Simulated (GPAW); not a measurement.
# ScI3 monolayer: work function by functional and basis, part 2 of 2

Wanted: work functions and dipole of ScI3 monolayer, with the cost of each level. Where a layer proves gapped, the work function hangs on where the smearing puts the Fermi level, and the band edges take its place.

GPAW 26.7.0; GPAW, PAW setups; layer in a repeated cell with vacuum, relaxation of atoms and in-plane cell (the session's first sound run).

So far, upper work function (eV): step 3 (the slab's potential, PBE, GPAW) 5.25; step 4 (revPBE) 5.14; step 5 (LDA) 5.51; step 6 (RPBE) 5.14.

### Step 7. Self-consistent run: xc = "vdW-DF2"

Level of this step: GPAW, PAW setups; slab in vacuum (GPAW).

The same geometry under vdW-DF2, to see how far the functional moves the levels against the vacuum (the van der Waals functionals take revPBE setups).

Contents of run.py:

```python
import json
import numpy as np
from ase import Atoms
from gpaw import GPAW, PW

slab = Atoms(
    ['I', 'I', 'I', 'Sc', 'Sc', 'I', 'I', 'I'],
    positions=[
        [4.71916, -0.00000, 8.00000],
        [-2.35958, 4.08691, 8.00000],
        [1.31474, 2.27719, 8.00000],
        [-0.00000, 4.24274, 9.68137],
        [3.67432, 2.12137, 9.68137],
        [2.62948, 0.00000, 11.36274],
        [-1.31474, 2.27719, 11.36274],
        [2.35958, 4.08691, 11.36274]],
    cell=[[7.34864, -0.0, 0.0], [-3.67432, 6.36411, 0.0], [0.0, 0.0, 19.3627]],
    pbc=[True, True, False])

slab.calc = GPAW(mode=PW(400), xc='vdW-DF2', kpts={'size': (6, 6, 1), 'gamma': True},
                 occupations={'name': 'fermi-dirac', 'width': 0.05}, nbands='160%',
                 convergence={'density': 1e-05}, maxiter=200,
                 poissonsolver={'dipolelayer': 'xy'},
                 symmetry={'tolerance': 1e-3}, txt='slab.txt')
result = {}
energy = slab.get_potential_energy()
fermi = slab.calc.get_fermi_level()
v = slab.calc.get_electrostatic_potential().mean((0, 1)) - fermi
n = slab.calc.get_pseudo_density().mean((0, 1))
L = slab.cell[2, 2]
z = np.arange(len(v)) * L / len(v)
low, high = slab.positions[:, 2].min(), slab.positions[:, 2].max()
below, above = np.interp([low - 5.8, high + 5.8], z, v)
slopes = [np.interp(x, z, np.gradient(v, z)) for x in (low - 5.8, high + 5.8)]
eps = np.array([[slab.calc.get_eigenvalues(k, s) for k in range(len(slab.calc.get_ibz_k_points()))]
                for s in range(slab.calc.get_number_of_spins())]) - fermi
top, bottom = eps[eps < 0].max(), eps[eps > 0].min()
dipole = slab.get_dipole_moment()[2]
print(f'energy {energy:.4f} eV, Fermi level {fermi:.4f} eV, dipole {dipole:.5f} e A')
print(f'potential 5.8 A off the faces, from the Fermi level: lower {below:.4f} eV, upper {above:.4f} eV')
print(f'slope of the potential there: lower {slopes[0]:.5f}, upper {slopes[1]:.5f} eV/A')
print(f'nearest levels on the mesh: {top:.4f} and {bottom:.4f} eV')
print('magnetic moment', round(slab.get_magnetic_moment(), 3))
result.update(energy=energy, fermi=fermi, dipole=dipole, below=below, above=above, slopes=slopes, edges=[top, bottom],
              z=z.tolist(), v=v.tolist(), n=n.tolist(), positions=slab.positions.tolist(),
              forces=slab.get_forces(apply_constraint=False).tolist(), moments=slab.get_magnetic_moments().tolist())
json.dump(result, open('result.json', 'w'))
```

Started as:

```
$ OMP_NUM_THREADS=1 OPENBLAS_NUM_THREADS=1 python run.py
```

What it wrote:

```text
energy -736.1133 eV, Fermi level -2.5808 eV, dipole 0.00190 e A
potential 5.8 A off the faces, from the Fermi level: lower 5.5887 eV, upper 5.5833 eV
slope of the potential there: lower -0.00006, upper 0.00006 eV/A
nearest levels on the mesh: -1.0334 and 1.1257 eV
magnetic moment 0.0
```

The job ended after 4 min (1 thread of Arm Neoverse V1, shared host; peak memory 0.98 GiB).

Numbers from this step:

```
dipole along the normal                    : 0.001897 e·Å
levels nearest the Fermi level on the mesh : -1.033, 1.126 eV from the Fermi level
upper work function                        : 5.583 eV
lower work function                        : 5.589 eV
upper ionisation energy                    : 6.617 eV
```

The highest filled level lies 1.03 eV under the Fermi level, so the ionisation energy from the upper face is 5.583 + 1.03 = 6.617 eV, against 6.335 eV in the base run.

### Step 8. OptPBE vdW: xc = "optPBE-vdW"

The same geometry under optPBE-vdW, to see how far the functional moves the levels against the vacuum (the van der Waals functionals take revPBE setups).

Changes to run.py since step 7:

```diff
@@ -19,3 +19,3 @@
 
-slab.calc = GPAW(mode=PW(400), xc='vdW-DF2', kpts={'size': (6, 6, 1), 'gamma': True},
+slab.calc = GPAW(mode=PW(400), xc='optPBE-vdW', kpts={'size': (6, 6, 1), 'gamma': True},
                  occupations={'name': 'fermi-dirac', 'width': 0.05}, nbands='160%',
```

What it wrote:

```text
energy -133.5573 eV, Fermi level -2.5122 eV, dipole 0.00190 e A
potential 5.8 A off the faces, from the Fermi level: lower 5.4728 eV, upper 5.4674 eV
slope of the potential there: lower -0.00004, upper 0.00004 eV/A
nearest levels on the mesh: -1.0598 and 1.1803 eV
magnetic moment 0.0
```

It took 4.1 min on 1 thread; peak memory 0.98 GiB.

Numbers from this step:

| Quantity | Value |
| --- | --- |
| dipole along the normal | 0.001896 e·Å |
| levels nearest the Fermi level on the mesh | -1.060, 1.180 eV from the Fermi level |
| upper work function | 5.467 eV |
| lower work function | 5.473 eV |
| upper ionisation energy | 6.527 eV |

The highest filled level lies 1.06 eV under the Fermi level, so the ionisation energy from the upper face is 5.467 + 1.06 = 6.527 eV, against 6.335 eV in the base run.

### Step 9. Real-space grid: mode = "fd"

A real-space grid is a second complete basis, so it checks the plane-wave result.

Changes to run.py since step 8:

```diff
@@ -3,3 +3,3 @@
 from ase import Atoms
-from gpaw import GPAW, PW
+from gpaw import GPAW
 
@@ -19,3 +19,3 @@
 
-slab.calc = GPAW(mode=PW(400), xc='optPBE-vdW', kpts={'size': (6, 6, 1), 'gamma': True},
+slab.calc = GPAW(mode='fd', h=0.18, xc='PBE', kpts={'size': (6, 6, 1), 'gamma': True},
                  occupations={'name': 'fermi-dirac', 'width': 0.05}, nbands='160%',
```

What it wrote:

```text
energy -28.4936 eV, Fermi level -5.2813 eV, dipole 0.00139 e A
potential 5.8 A off the faces, from the Fermi level: lower 5.2840 eV, upper 5.2786 eV
slope of the potential there: lower -0.00000, upper 0.00000 eV/A
nearest levels on the mesh: -1.0558 and 1.1994 eV
magnetic moment 0.0
```

Wall time 12 min (1 thread); peak memory 1.8 GiB.

This step gave:

* dipole along the normal: 0.001390 e·Å
* levels nearest the Fermi level on the mesh: -1.056, 1.199 eV from the Fermi level
* upper work function: 5.279 eV
* lower work function: 5.284 eV
* upper ionisation energy: 6.334 eV

The highest filled level lies 1.06 eV under the Fermi level, so the ionisation energy from the upper face is 5.279 + 1.06 = 6.334 eV, against 6.335 eV in the base run.

### Step 10. Atomic orbitals: mode = "lcao"

Atom-centred orbitals end a few angstrom from the surface, which tests how much the density's tail matters.

Changes to run.py since step 9:

```diff
@@ -19,4 +19,4 @@
 
-slab.calc = GPAW(mode='fd', h=0.18, xc='PBE', kpts={'size': (6, 6, 1), 'gamma': True},
-                 occupations={'name': 'fermi-dirac', 'width': 0.05}, nbands='160%',
+slab.calc = GPAW(mode='lcao', basis='dzp', h=0.18, xc='PBE', kpts={'size': (6, 6, 1), 'gamma': True},
+                 occupations={'name': 'fermi-dirac', 'width': 0.05}, nbands='120%',
                  convergence={'density': 1e-05}, maxiter=200,
```

What it wrote:

```text
energy -26.7664 eV, Fermi level -5.0237 eV, dipole 0.00139 e A
potential 5.8 A off the faces, from the Fermi level: lower 5.0264 eV, upper 5.0210 eV
slope of the potential there: lower -0.00000, upper -0.00000 eV/A
nearest levels on the mesh: -1.0597 and 1.1472 eV
magnetic moment 0.0
```

Wall time 68 s (1 thread); peak memory 0.62 GiB.

This step gave:

```
levels nearest the Fermi level on the mesh : -1.060, 1.147 eV from the Fermi level
upper work function                        : 5.021 eV
lower work function                        : 5.026 eV
upper ionisation energy                    : 6.081 eV
```

Electrostatic potential energy of an electron (without an applied field's), less the Fermi level, planar mean against z:

z (Å), electrostatic potential energy of an electron (without an applied field's), less the Fermi level, planar mean (eV) and a bar from the least value:
```
        0        5.0 ##############################
        1        5.0 ##############################
        2        5.0 ##############################
        3        5.0 ##############################
        4        5.0 ##############################
        5        5.0 ##############################
        6        5.0 ##############################
        7        2.6 ##########################
        8      -13.4 
        9       -1.1 ####################
       10       -2.6 ##################
       11       -8.6 ########
       12       -1.8 ###################
       13        4.7 ##############################
       14        5.0 ##############################
       15        5.0 ##############################
       16        5.0 ##############################
       17        5.0 ##############################
       18        5.0 ##############################
       19        5.0 ##############################
```

The highest filled level lies 1.06 eV under the Fermi level, so the ionisation energy from the upper face is 5.021 + 1.06 = 6.081 eV, against 6.335 eV in the base run.

### Step 11. The ladder

Times are for 1 thread of Arm Neoverse V1, shared host. The series side by side:

```csv
no.,run,upper ionisation energy (eV),time,memory (GiB)
1,pw,6.335,2.6 min,0.44
2,revPBE,6.267,2.7 min,0.44
3,LDA,6.536,2.5 min,0.44
4,RPBE,6.275,2.7 min,0.44
5,vdW DF2,6.617,4 min,0.98
6,optPBE vdW,6.527,4.1 min,0.98
7,fd,6.334,12 min,1.8
8,lcao,6.081,68 s,0.62
```

### Step 12. Side by side

Results and costs are gathered.

This step: comparison of work functions, dipole and cost (GPAW 26.7.0).

Ladder, by row:

| step | code | work function, upper (eV) | work function, lower (eV) | dipole (e Å) | wall time (s) | peak memory (GiB) | threads |
| --- | --- | --- | --- | --- | --- | --- | --- |
| pw | GPAW | 5.249 | 5.254 | 0.0019 | 154.3 | 0.44 | 1 |
| revPBE | GPAW | 5.14 | 5.145 | 0.001896 | 164.6 | 0.44 | 1 |
| LDA | GPAW | 5.512 | 5.517 | 0.001915 | 149.3 | 0.44 | 1 |
| RPBE | GPAW | 5.14 | 5.146 | 0.001895 | 160.4 | 0.44 | 1 |
| vdW-DF2 | GPAW | 5.583 | 5.589 | 0.001897 | 242.7 | 0.98 | 1 |
| optPBE-vdW | GPAW | 5.467 | 5.473 | 0.001896 | 248.6 | 0.98 | 1 |
| fd | GPAW | 5.279 | 5.284 | 0.00139 | 749.9 | 1.84 | 1 |
| lcao | GPAW | 5.021 | 5.026 | 0.00139 | 68.03 | 0.62 | 1 |

### Step 13. Results

```json
{
 "work function, upper and lower face (Fermi level placed in the gap by the smearing)": "5.249 and 5.254 eV",
 "ionisation energy from the upper face (highest filled level on the mesh)": "6.33 eV",
 "electron affinity from the upper face (lowest empty Kohn-Sham level on the mesh)": "4.08 eV",
 "dipole along the normal": "0.0019 e Å, near the numerical noise"
}
```

With plane waves and PBE the ionisation energy from the upper face is 6.33 eV and the Kohn-Sham electron affinity 4.08 eV. The levels nearest the Fermi level on the mesh lie 2.26 eV apart, so the slab is gapped there: the smearing puts the Fermi level inside the gap, and from either face the ionisation energy is the work function plus 1.1 eV. Both are Kohn-Sham levels on the mesh, and semilocal gaps are too small, so the affinity tends to come out too large and the ionisation energy too small. Work functions of a gapped slab move with the place of the Fermi level in the gap; over the runs without a planted fault the highest filled level on the mesh lies 6.08 (lcao) to 6.62 eV (vdW-DF2) under the upper vacuum level. The starting lattice was a guess from atomic radii; the relaxation moved it by -4 %. With elements this heavy, spin-orbit coupling can move band edges by tenths of an eV. The small printed dipole stands for a step of -7.4 meV from the lower to the upper face, and the probes find -5.4 meV; values this small are near the numerical noise of both. The layer's cell and atoms come from the relaxation; spin-orbit coupling and temperature are left out.

[Logs are printed without paths, hosts, clocks, repeated set-up lines and the standing remarks that a program may print on its own settings, such as how far it seeks lower states.]

[Hosts, paths, dates, database ids (printed as entryN), source tags and the programs' standing remarks are cut or masked in the printed files.]
